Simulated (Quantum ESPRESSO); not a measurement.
**Near-edge structure at the C K edge of C (Diamond, Fd-3m)**

Aim: the near-edge shape at the C K edge of C (Diamond, Fd-3m), and what the core hole does to it.

Method: X-ray absorption near-edge structure, plane-wave PAW LDA, one-electron final states by a Lanczos continued fraction, in Quantum ESPRESSO 7.5.

## (1) Set-up

It takes space group Fd-3m (No. 227, cubic). The conventional cell has a = 3.567 Å, b = 3.567 Å, c = 3.567 Å, α = 90.00°, β = 90.00°, γ = 90.00°. C has 4 C at 1.54 Å nearest.

## (2) Ground state of the crystal

A plain self-consistent run shows whether there is a gap, which decides the set-up of the core-hole run.

The input, scf.in:

```
&control
   calculation='scf', prefix='x', pseudo_dir='../pp', outdir='tmp', tprnfor=.true.
/
&system
   ibrav=0, nat=2, ntyp=2, nbnd=8
   ecutwfc=43, ecutrho=400
   occupations='smearing', smearing='mv', degauss=0.015
/
&electrons
   conv_thr=2.0e-08, electron_maxstep=120
   mixing_beta=0.5
/
ATOMIC_SPECIES
C3 1.0 C.lda-n-kjpaw.UPF
C 1.0 C.lda-n-kjpaw.UPF
CELL_PARAMETERS angstrom
  0.00000000 1.78337000 1.78337000
  1.78337000 0.00000000 1.78337000
  1.78337000 1.78337000 0.00000000
ATOMIC_POSITIONS crystal
C3   0.75000000 0.75000000 0.75000000
C    0.50000000 0.50000000 0.50000000
K_POINTS automatic
13 13 13 0 0 0
```

The input, C.lda-n-kjpaw.ld1.in:

```
&input
   title='C', zed=6., rel=1, iswitch=3, dft='PZ',
   config='[He] 2s2 2p2'
/
&inputp
   file_pseudopw='C.lda-n-kjpaw.UPF', author='',
   lpaw=.true.,
   pseudotype=3,
   lloc=-1,
   rcloc=0.9,
   which_augfun='PSQ',
   rmatch_augfun_nc=.true.,
   nlcc=.true.,
   new_core_ps=.true.,
   rcore=0.7,
   tm=.true.,
   lgipaw_reconstruction=.true., use_paw_as_gipaw=.true.
/
4
2S  1  0  2.00  0.00  1.00  1.20  0.0
2S  1  0  0.00  3.00  1.00  1.20  0.0
2P  2  1  2.00  0.00  0.90  1.40  0.0
2P  2  1  0.00  0.05  0.90  1.40  0.0
```

Run with:

```bash
$ OMP_NUM_THREADS=1 mpirun --oversubscribe --bind-to none -np 8 pw.x -nk 8 -in scf.in > scf.out
```

Log:

```text
     [... banner and references ...]
using ibrav=0 with symmetry is DISCOURAGED, use correct ibrav instead

     G-vector sticks info
     --------------------

     Using Slab Decomposition

     bravais-lattice index     =            0
     lattice parameter (alat)  =       4.7660  a.u.
     unit-cell volume          =      76.5510 (a.u.)^3
     number of atoms/cell      =            2
     number of atomic types    =            2
     number of electrons       =         8.00
     number of Kohn-Sham states=            8
     kinetic-energy cutoff     =      43.0000  Ry
     charge density cutoff     =     400.0000  Ry
     scf convergence threshold =      2.0E-08
     mixing beta               =       0.5000
     number of iterations used =            8  plain     mixing
     Exchange-correlation= SLA  PZ   NOGX NOGC
                           (   1   1   0   0   0   0   0)

     celldm(1)=   4.766014  celldm(2)=   0.000000  celldm(3)=   0.000000
     celldm(4)=   0.000000  celldm(5)=   0.000000  celldm(6)=   0.000000

     crystal axes: (cart. coord. in units of alat)
               a(1) = (   0.000000   0.707107   0.707107 )
               a(2) = (   0.707107   0.000000   0.707107 )
               a(3) = (   0.707107   0.707107   0.000000 )

     reciprocal axes: (cart. coord. in units 2 pi/alat)
               b(1) = ( -0.707107  0.707107  0.707107 )
               b(2) = (  0.707107 -0.707107  0.707107 )
               b(3) = (  0.707107  0.707107 -0.707107 )

     ../pp/C.lda-n-kjpaw.UPF
     Pseudo is Projector augmented-wave + core cor, Zval =  4.0
     Shape of augmentation charge: PSQ
     Using radial grid of 1073 points,  4 beta functions with:
                l(1) =   0
                l(2) =   0
                l(3) =   1
                l(4) =   1
     Q(r) pseudized with 0 coefficients

     ../pp/C.lda-n-kjpaw.UPF
     Pseudo is Projector augmented-wave + core cor, Zval =  4.0
     Shape of augmentation charge: PSQ
     Using radial grid of 1073 points,  4 beta functions with:
                l(1) =   0
                l(2) =   0
                l(3) =   1
                l(4) =   1
     Q(r) pseudized with 0 coefficients

     atomic species   valence    mass     pseudopotential
     C3                4.00     1.00000     C ( 1.00)
     C                 4.00     1.00000     C ( 1.00)

     24 Sym. Ops. (no inversion) found

   Cartesian axes

     site n.     atom                  positions (alat units)
         1        C3     tau(   1) = (   1.0606602   1.0606602   1.0606602  )
         2        C      tau(   2) = (   0.7071068   0.7071068   0.7071068  )

     number of k points=    84  Marzari-Vanderbilt smearing, width (Ry)=  0.0150
                       cart. coord. in units 2pi/alat
        k(    1) = (   0.0000000   0.0000000   0.0000000), wk =   0.0009103
        k(    2) = (   0.0543928   0.0543928  -0.0543928), wk =   0.0072827
        k(    3) = (   0.1087857   0.1087857  -0.1087857), wk =   0.0072827
        k(    4) = (   0.1631785   0.1631785  -0.1631785), wk =   0.0072827
        k(    5) = (   0.2175713   0.2175713  -0.2175713), wk =   0.0072827
[...]
k(   82) = (  -0.0543928  -0.4895355   0.7071068), wk =   0.0218480
        k(   83) = (   0.0000000  -0.4351426   0.6527140), wk =   0.0218480
        k(   84) = (  -0.0543928  -0.3807498   0.7071068), wk =   0.0218480

     Dense  grid:    10417 G-vectors     FFT dimensions: (  32,  32,  32)

     Smooth grid:     2891 G-vectors     FFT dimensions: (  20,  20,  20)

     Initial potential from superposition of free atoms

     starting charge       7.9999, renormalised to       8.0000
     Starting wfcs are    8 randomized atomic wfcs
     Checking if some PAW data can be deallocated...

     per-process dynamical memory:    12.7 Mb

     Self-consistent Calculation

     iteration #  1     ecut=    43.00 Ry     beta= 0.50
[...]
iteration #  7     ecut=    43.00 Ry     beta= 0.50
     Davidson diagonalization with overlap
     ethr =  1.66E-09,  avg # of iterations =  1.0

     total energy              =     -35.63845258 Ry
     estimated scf accuracy    <       0.00000015 Ry

     iteration #  8     ecut=    43.00 Ry     beta= 0.50
     Davidson diagonalization with overlap
     ethr =  1.66E-09,  avg # of iterations =  2.0

     End of self-consistent calculation

          k = 0.0000 0.0000 0.0000 (   339 PWs)   bands (ev):

    -8.2287  13.1029  13.1029  13.1029  18.6488  18.6488  18.6488  26.6315

          k = 0.0544 0.0544-0.0544 (   341 PWs)   bands (ev):

    -8.0650  12.0484  12.8245  12.8245  19.0120  19.0120  19.2797  26.7448

          k = 0.1088 0.1088-0.1088 (   359 PWs)   bands (ev):

    -7.5756   9.7990  12.1962  12.1962  19.8338  19.8338  20.3289  27.0716

          k = 0.1632 0.1632-0.1632 (   359 PWs)   bands (ev):

    -6.7657   7.2153  11.5165  11.5165  20.6633  20.6633  21.1413  27.5469

          k = 0.2176 0.2176-0.2176 (   359 PWs)   bands (ev):

    -5.6482   4.6249  10.9425  10.9425  21.2086  21.2086  21.6594  28.0275

          k = 0.2720 0.2720-0.2720 (   362 PWs)   bands (ev):

[...]
k = 0.1088-0.0000 0.0000 (   343 PWs)   bands (ev):

[...]
k =-0.2720-0.3807 0.3807 (   368 PWs)   bands (ev):

[...]
k =-0.2176-0.3264 0.3264 (   366 PWs)   bands (ev):

[...]
k =-0.1632-0.2720 0.2720 (   358 PWs)   bands (ev):

[...]
k =-0.1088-0.2176 0.2176 (   362 PWs)   bands (ev):

[...]
k =-0.0544-0.1632 0.1632 (   360 PWs)   bands (ev):

[...]
k = 0.0000-0.1088 0.1088 (   353 PWs)   bands (ev):

[...]
k = 0.2176-0.0000 0.0000 (   351 PWs)   bands (ev):

[...]
k = 0.0000-0.2176 0.2176 (   361 PWs)   bands (ev):

[...]
k = 0.3264-0.0000 0.0000 (   351 PWs)   bands (ev):

[...]
k = 0.2176 0.1088 0.0000 (   355 PWs)   bands (ev):

[...]
k = 0.3264 0.1088 0.0000 (   358 PWs)   bands (ev):

[...]
k = 0.3807 0.1632-0.0544 (   360 PWs)   bands (ev):

[...]
k = 0.4351 0.2176-0.1088 (   367 PWs)   bands (ev):

[...]
k = 0.4351 0.1088 0.0000 (   357 PWs)   bands (ev):

[...]
k = 0.4895 0.1632-0.0544 (   358 PWs)   bands (ev):

[...]
k = 0.5439 0.1088 0.0000 (   360 PWs)   bands (ev):

[...]
k = 0.0000-0.5439 0.6527 (   368 PWs)   bands (ev):

[...]
k = 0.4351 0.2176 0.0000 (   360 PWs)   bands (ev):

[...]
k =-0.0544-0.3807 0.5983 (   371 PWs)   bands (ev):

[...]
k = 0.0000-0.3264 0.5439 (   373 PWs)   bands (ev):

[...]
k =-0.0544-0.4895 0.7071 (   365 PWs)   bands (ev):

    -0.0925   2.0239   5.3206   5.6963  20.5681  21.1739  27.1068  28.3931

          k = 0.0000-0.4351 0.6527 (   373 PWs)   bands (ev):

     0.8294   1.4540   4.2945   5.8823  21.1534  23.2335  26.4830  27.0564

          k =-0.0544-0.3807 0.7071 (   371 PWs)   bands (ev):

     0.5048   1.9477   4.4178   5.3985  23.1282  23.2726  25.2161  26.4271

     the Fermi energy is    15.9161 ev

!    total energy              =     -35.63845260 Ry
     total all-electron energy =      -151.247616 Ry
     estimated scf accuracy    <          6.1E-10 Ry
     smearing contrib. (-TS)   =      -0.00000000 Ry
     internal energy E=F+TS    =     -35.63845260 Ry

     The total energy is F=E-TS. E is the sum of the following terms:
     one-electron contribution =       8.47633304 Ry
     hartree contribution      =       1.92326531 Ry
     xc contribution           =      -9.30798790 Ry
     ewald contribution        =     -25.57468850 Ry
     one-center paw contrib.   =     -11.15537454 Ry

     convergence has been achieved in   8 iterations

     Forces acting on atoms (cartesian axes, Ry/au):

     atom    1 type  1   force =     0.00000000    0.00000000    0.00000000
     atom    2 type  2   force =     0.00000000    0.00000000    0.00000000

     Total force =     0.000000     Total SCF correction =     0.000000

     XML data file, charge density, pseudopotentials, collected wavefunctions

=------------------------------------------------------------------------------=
   JOB DONE.
=------------------------------------------------------------------------------=
```

Run time: 1.2 s. Hardware: 8 MPI ranks of Arm Neoverse V2, shared host; peak memory 0.05 GiB.

Absorbing atoms carry a label of their own (element plus a letter or digit), as the spectrum program needs them as separate species.

The mesh shows a gap of 4.12 eV, so the hole is first treated in a charged cell, without the excited electron.

## (3) Spectrum without a core hole, C atom 1

Without a hole the spectrum is the empty density of states of the right symmetry on the absorber, weighted by matrix elements. It needs only the small cell and serves as the baseline.

The absorber has 4 C at 1.54 Å (tetrahedral, site symmetry -43m).

The input, xspectra.in:

```
&input_xspectra
   calculation='xanes_dipole', edge='K'
   prefix='x', outdir='tmp', xiabs=1, xe0=15.1608
   xonly_plot=.false., x_save_file='xanes.sav'
   xniter=3000, xcheck_conv=20, xerror=0.005
   xcoordcrys=.false., xepsilon(1)=1, xepsilon(2)=0, xepsilon(3)=0
/
&plot
   xnepoint=413, xemin=-10, xemax=45, terminator=.true., cut_occ_states=.true.
   xgamma=0.4
/
&pseudos
   filecore='../C.wfc'
/
&cut_occ
   cut_desmooth=0.1, cut_stepl=0.05, cut_stepu=0.05, cut_ierror=1e-5
/
11 11 11 0 0 0
```

Run with:

```bash
$ OMP_NUM_THREADS=1 mpirun --oversubscribe --bind-to none -np 8 xspectra.x -nk 8 -in xspectra.in > xspectra.out
```

Log:

```text
     [... banner and references ...]
Reading input_file

     calculation: xanes_dipole

     xepsilon  [cartesian coordinates]:   1.000000   0.000000   0.000000

     xonly_plot: FALSE
        => complete calculation: Lanczos + spectrum plot

     filecore (core-wavefunction file): ../C.wfc

     main plot parameters:
        cut_occ_states: TRUE
        gamma_mode:  constant
        -> using xgamma [eV]:  0.40
        xemin [eV]: -10.00
        xemax [eV]:  45.00
        xnepoint:  413
        xe0 [eV]:  15.160800 (energy zero read in input file)

[...]
Results of STEP 1 successfully written in x_save_file
     x_save_file name:
     ->  xanes.sav
     x_save_file version:  2

     ... End STEP 1 ...

     ... Begin STEP 2 ...

     The spectrum is calculated using the following parameters:
        xe0 [eV]:   15.1608
        the occupied states are elimintate from the spectrum
        xemin [eV]: -10.00
        xemax [eV]:  45.00
        xnepoint:  413
        constant broadening parameter [eV]:    0.400
        Core level energy [eV]:  -284.2
         (from electron binding energy of neutral atoms in X-ray data booklet)

     Cross-section successfully written in xanes.dat

     ... End STEP 2 ...

                                END JOB XSpectra
```

Run time: 3.8 s. Hardware: 8 MPI ranks; peak memory 0.11 GiB.

The C K spectrum, C atom 1, no core hole (energy from the lowest empty level; intensity scaled to a mean of 1 over the first 20 eV; the points at xe0, where the cut of filled states can leave a spike, are interpolated):

| E (eV) | intensity |
| --- | --- |
| -2.0 | 0.04 |
| -1.5 | 0.04 |
| -1.0 | 0.05 |
| -0.5 | 0.07 |
| 0.0 | 0.12 |
| 0.5 | 0.20 |
| 1.0 | 0.31 |
| 1.5 | 0.46 |
| 2.0 | 0.60 |
| 2.5 | 0.75 |
| 3.0 | 0.88 |
| 3.5 | 1.02 |
| 4.0 | 1.34 |
| 4.5 | 1.30 |
| 5.0 | 1.46 |
| 5.5 | 1.18 |
| 6.0 | 1.01 |
| 6.5 | 1.15 |
| 7.0 | 1.25 |
| 7.5 | 1.21 |
| 8.0 | 1.04 |
| 8.5 | 1.23 |
| 9.0 | 1.58 |
| 9.5 | 1.68 |
| 10.0 | 1.51 |
| 10.5 | 1.65 |
| 11.0 | 1.56 |
| 11.5 | 1.06 |
| 12.0 | 0.64 |
| 12.5 | 0.43 |
| 13.0 | 0.35 |
| 13.5 | 0.36 |
| 14.0 | 0.42 |
| 14.5 | 0.61 |
| 15.0 | 0.67 |
| 15.5 | 0.74 |
| 16.0 | 1.00 |
| 16.5 | 1.40 |
| 17.0 | 1.15 |
| 17.5 | 1.09 |
| 18.0 | 1.38 |
| 18.5 | 1.38 |
| 19.0 | 1.30 |
| 19.5 | 1.11 |
| 20.0 | 0.87 |
| 20.5 | 0.69 |
| 21.0 | 0.66 |
| 21.5 | 0.57 |
| 22.0 | 0.38 |
| 22.5 | 0.34 |
| 23.0 | 0.40 |
| 23.5 | 0.37 |
| 24.0 | 0.24 |
| 24.5 | 0.24 |
| 25.0 | 0.25 |
| 25.5 | 0.20 |
| 26.0 | 0.20 |
| 26.5 | 0.18 |
| 27.0 | 0.24 |
| 27.5 | 0.29 |
| 28.0 | 0.27 |
| 28.5 | 0.27 |
| 29.0 | 0.23 |
| 29.5 | 0.19 |
| 30.0 | 0.13 |
| 30.5 | 0.10 |
| 31.0 | 0.10 |
| 31.5 | 0.13 |
| 32.0 | 0.15 |

Main maxima below 24 eV (height): 4.1 eV (1.37), 5.0 eV (1.47), 9.4 eV (1.69), 10.6 eV (1.68), 16.5 eV (1.40), 18.0 eV (1.38) and 18.6 eV (1.40). A K edge sees empty p states; a tetrahedral site has σ* states alone, so there is no π* peak.

## (4) Another broadening

The final state's lifetime shortens with energy, so measured features broaden above the edge; the saved Lanczos coefficients are redrawn with a width that grows.

The input, xspectra_plot.in:

```
&input_xspectra
   calculation='xanes_dipole', edge='K'
   prefix='x', outdir='tmp', xiabs=1, xe0=15.1608
   xonly_plot=.true., x_save_file='xanes.sav'
   xniter=3000, xcheck_conv=20, xerror=0.005
   xcoordcrys=.false., xepsilon(1)=1, xepsilon(2)=0, xepsilon(3)=0
/
&plot
   xnepoint=413, xemin=-10, xemax=45, terminator=.true., cut_occ_states=.true.
   gamma_mode='variable', gamma_energy(1)=4, gamma_energy(2)=25, gamma_value(1)=0.3, gamma_value(2)=2.5
/
&pseudos
   filecore='../C.wfc'
/
&cut_occ
   cut_desmooth=0.1, cut_stepl=0.05, cut_stepu=0.05, cut_ierror=1e-5
/
11 11 11 0 0 0
```

Run with:

```bash
$ OMP_NUM_THREADS=1 xspectra.x -in xspectra_plot.in > xspectra_plot.out
```

Log:

```text
     [... banner and references ...]
Reading input_file
     -------------------------------------------------------------------------

     calculation: xanes_dipole

     xonly_plot: TRUE
        => only the spectrum plot

     main plot parameters:
        cut_occ_states: TRUE
        gamma_mode:  variable
        -> first, constant up to point ( 4.00, 0.30) [eV]
        -> then, linear up to point (25.00, 2.50) [eV]
        -> finally, constant up to xemax
        xemin [eV]: -10.00
        xemax [eV]:  45.00
        xnepoint:  413
[...]
xemin [eV]: -10.00
        xemax [eV]:  45.00
        xnepoint:  413
        energy-dependent broadening parameter:
         -> first, constant up to point ( 4.00, 0.30) [eV]
         -> then, linear up to point (25.00, 2.50) [eV]
         -> finally, constant up to xemax
        Core level energy [eV]:  -284.2
         (from electron binding energy of neutral atoms in X-ray data booklet)

     Cross-section successfully written in xanes.dat

     -------------------------------------------------------------------------
                                END JOB XSpectra
     -------------------------------------------------------------------------
[key lines of the parts left out:]
Fermi level [eV]:  13.1029
```

Wall time 7.8 s (1 MPI rank); peak memory 0.12 GiB.

With a Lorentzian half width 0.3 eV up to 4 eV, rising linearly to 2.5 eV at 25 eV (counted from xe0, 2.1 eV below the zero used here), the maxima are 4.9 eV (1.42), 7.2 eV (1.26), 9.4 eV (1.47) and 17.6 eV (1.03).

## (5) Reference energy of the supercell

The photon energy needs a difference of total energies, so the cell and mesh of the coming hole run are first run without a hole.

The input, scf.in:

```
&control
   calculation='scf', prefix='x', pseudo_dir='../pp', outdir='tmp', tprnfor=.true.
/
&system
   ibrav=0, nat=16, ntyp=1, nbnd=36
   ecutwfc=43, ecutrho=400
   occupations='fixed'
/
&electrons
   conv_thr=1.6e-07, electron_maxstep=120
   mixing_beta=0.5
/
ATOMIC_SPECIES
C 1.0 C.lda-n-kjpaw.UPF
CELL_PARAMETERS angstrom
  0.00000000 3.56674000 3.56674000
  3.56674000 0.00000000 3.56674000
  3.56674000 3.56674000 0.00000000
ATOMIC_POSITIONS crystal
C    0.37500000 0.37500000 0.37500000
C    0.37500000 0.37500000 0.87500000
C    0.37500000 0.87500000 0.37500000
C    0.87500000 0.37500000 0.37500000
C    0.37500000 0.87500000 0.87500000
C    0.87500000 0.37500000 0.87500000
C    0.87500000 0.87500000 0.37500000
C    0.87500000 0.87500000 0.87500000
C    0.25000000 0.25000000 0.25000000
C    0.25000000 0.25000000 0.75000000
C    0.25000000 0.75000000 0.25000000
C    0.75000000 0.25000000 0.25000000
C    0.25000000 0.75000000 0.75000000
C    0.75000000 0.25000000 0.75000000
C    0.75000000 0.75000000 0.25000000
C    0.75000000 0.75000000 0.75000000
K_POINTS automatic
5 5 5 0 0 0
```

Run with:

```bash
$ OMP_NUM_THREADS=1 mpirun --oversubscribe --bind-to none -np 8 pw.x -nk 8 -in scf.in > scf.out
```

Log:

```text
     [... banner and references ...]
[banner, memory and clock lines left out]
Found identity + (  0.0000 -0.0000 -0.5000) symmetry
     This is a supercell, fractional translations are disabled
     using ibrav=0 with symmetry is DISCOURAGED, use correct ibrav instead

     G-vector sticks info

     bravais-lattice index     =            0
     lattice parameter (alat)  =       9.5320  a.u.
     unit-cell volume          =     612.4081 (a.u.)^3
     number of atoms/cell      =           16
[...]
atom    2 type  1   force =    -0.00000062   -0.00000062    0.00000062
     atom    3 type  1   force =    -0.00000062    0.00000062   -0.00000062
[...]
atom   15 type  1   force =    -0.00000000    0.00000000   -0.00000223
     atom   16 type  1   force =    -0.00000000    0.00000000    0.00000000

     Total force =     0.000008     Total SCF correction =     0.000015
     SCF correction compared to forces is large: reduce conv_thr to get better values

     XML data file, charge density, pseudopotentials, collected wavefunctions
[key lines of the parts left out:]
!    total energy              =    -285.10759767 Ry
convergence has been achieved in   7 iterations
```

It took 4.3 s on 8 MPI ranks; peak memory 0.1 GiB.

Reference energy: -16462.629 eV with the cores included.

(Part 1 of 3 ends here.)

[Banner, clock and machine lines of the logs are left out without a mark of their own.]

[Logs are printed without paths, hosts, clocks, repeated set-up lines and the standing remarks that a program may print on its own settings, such as how far it seeks lower states.]

[Hosts, paths, dates, database ids (printed as entryN), source tags and the programs' standing remarks are cut or masked in the printed files.]

[Lists of maxima count a maximum above −3 eV only where it reaches 4 % of the highest in the window and stands out from its surroundings by 2 % of it (1.5 % where it reaches 55 %); shoulders and weaker maxima are passed over, and of the rest the first, up to two pre-edge ones and the few strongest are named.]
